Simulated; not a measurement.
# Calculated records

### linear Cu chain under tension and compression

The cell holds 1 atom: 1 Cu. Cell: a = 7.500 Å, b = 7.500 Å, c = 2.255 Å, α = 90.0°, β = 90.0°, γ = 90.0°. Vacuum lies along a and b. The structure's axis is c.

```xyz
1
Lattice="7.5000 0.0000 0.0000 0.0000 7.5000 0.0000 0.0000 0.0000 2.2553" Properties=species:S:1:pos:R:3
Cu    3.7500    3.7500    0.0000
```

| Item | Value |
| --- | --- |
| method | DFT PBEsol, plane waves, PAW; relaxation of a chain's period (and 1 further level or step) |
| program | unnamed code |
| settings of one run | cutoff 420 eV, 1×1×33 k-mesh, Fermi-Dirac occupations, smearing width 0.05 eV, collinear spin, starting moments 0.5 μB |
| cost | 10 runs, 8.3 min in all on 4 threads of Intel Xeon Platinum 8488C (Sapphire Rapids), shared host (the runs of this entry) |
| notes | Values taken over the cell’s volume include its vacuum. The program’s warnings: seeded moment not kept. The lead’s cell of one atom keeps the chain straight and evenly spaced; a zigzag or dimerised form may lie lower. |
| relaxed cell length | 2.255 Å |
| conductance at period × 0.88 | 1.62 G₀ |
| conductance at period × 1.0 | 1.11 G₀ |
| conductance at period × 1.13 | 1.03 G₀ |
| conductance at period × 1.3 | 1.00 G₀ |
| absolute moment at period × 0.88 | 0.0717 μB |
| absolute moment at period × 1.0 | 0 μB |
| absolute moment at period × 1.3 | 0 μB |

The conductance goes from 1.62 G₀ at the shortest period to 1.00 G₀ at the longest, as band edges move through the Fermi level. Transport is coherent and elastic here: the atoms are frozen, so scattering by vibrations plays no part.

## linear Te chain under tension and compression

The cell holds 1 atom: 1 Te. Its edges and angles: a = 7.500 Å, b = 7.500 Å, c = 2.724 Å, α = 90.0°, β = 90.0°, γ = 90.0°. Vacuum lies along a and b. The structure's axis is c.

```
Te
1.0
     7.50000    0.00000    0.00000
     0.00000    7.50000    0.00000
     0.00000    0.00000    2.72351
Te
1
Direct
  0.50000 0.50000 0.00000
```

- method: DFT PBEsol, plane waves, PAW; relaxation of a chain's period (and 1 further level or step)
- program: unnamed code
- settings of one run: cutoff 420 eV, 1×1×32 k-mesh, Fermi-Dirac occupations, smearing width 0.05 eV, collinear spin, starting moments 0.3 μB
- cost: 11 runs, 8.9 min in all on 4 threads of Intel Xeon Platinum 8488C (Sapphire Rapids), shared host (the runs of this entry)
- notes: Values taken over the cell’s volume include its vacuum. The program’s warnings: seeded moment not kept. Spin-orbit coupling is left out. Spin-orbit coupling is left out, which matters for the bands of heavy atoms. No search over magnetic orders was made; another may lie lower. For the perfect chain only parallel moments were started; its antiparallel and spiral orders were not tested. The lead’s cell of one atom keeps the chain straight and evenly spaced; a zigzag or dimerised form may lie lower.
- relaxed cell length: 2.724 Å
- conductance at period × 0.88: 3.00 G₀
- conductance at period × 1.0: 3.00 G₀
- conductance at period × 1.13: 3.00 G₀
- conductance at period × 1.3: 2.00 G₀
- absolute moment at period × 0.88: 0 μB
- absolute moment at period × 1.0: 0 μB
- absolute moment at period × 1.3: 1.22 μB

In these runs no moment survives at the shortest period, and one is present from a factor of 1.3 on: longer bonds narrow the bands, which favours exchange splitting. The conductance goes from 3.00 G₀ at the shortest period to 2.00 G₀ at the longest, while the magnetic state changes too.

### linear Te chain under tension and compression

The cell holds 1 atom: 1 Te. Its edges and angles: a = 7.500 Å, b = 7.500 Å, c = 2.753 Å, α = 90.0°, β = 90.0°, γ = 90.0°. Vacuum lies along a and b. The structure's axis is c.

| Item | Value |
| --- | --- |
| method | DFT PBE, plane waves, PAW; relaxation of a chain's period (and 1 further level or step) |
| program | unnamed code |
| settings of one run | cutoff 420 eV, 1×1×32 k-mesh, Fermi-Dirac occupations, smearing width 0.05 eV, collinear spin, starting moments 0.3 μB |
| cost | 11 runs, 7.9 min in all on 4 threads of Intel Xeon Platinum 8488C (Sapphire Rapids), shared host (the runs of this entry) |
| notes | Values taken over the cell’s volume include its vacuum. The program’s warnings: seeded moment not kept. Spin-orbit coupling is left out. Spin-orbit coupling is left out, which matters for the bands of heavy atoms. No search over magnetic orders was made; another may lie lower. For the perfect chain only parallel moments were started; its antiparallel and spiral orders were not tested. The lead’s cell of one atom keeps the chain straight and evenly spaced; a zigzag or dimerised form may lie lower. |
| relaxed cell length | 2.753 Å |
| conductance at period × 0.88 | 3.00 G₀ |
| conductance at period × 1.0 | 3.00 G₀ |
| conductance at period × 1.13 | 3.00 G₀ |
| conductance at period × 1.3 | 2.00 G₀ |
| absolute moment at period × 0.88 | 0 μB |
| absolute moment at period × 1.0 | 0 μB |
| absolute moment at period × 1.3 | 1.22 μB |

In these runs no moment survives at the shortest period, and one is present from a factor of 1.3 on: longer bonds narrow the bands, which favours exchange splitting. The conductance goes from 3.00 G₀ at the shortest period to 2.00 G₀ at the longest, while the magnetic state changes too.

[Logs are printed without paths, hosts, clocks, repeated set-up lines and the standing remarks that a program may print on its own settings, such as how far it seeks lower states.]

[Hosts, paths, dates, database ids (printed as entryN), source tags and the programs' standing remarks are cut or masked in the printed files.]
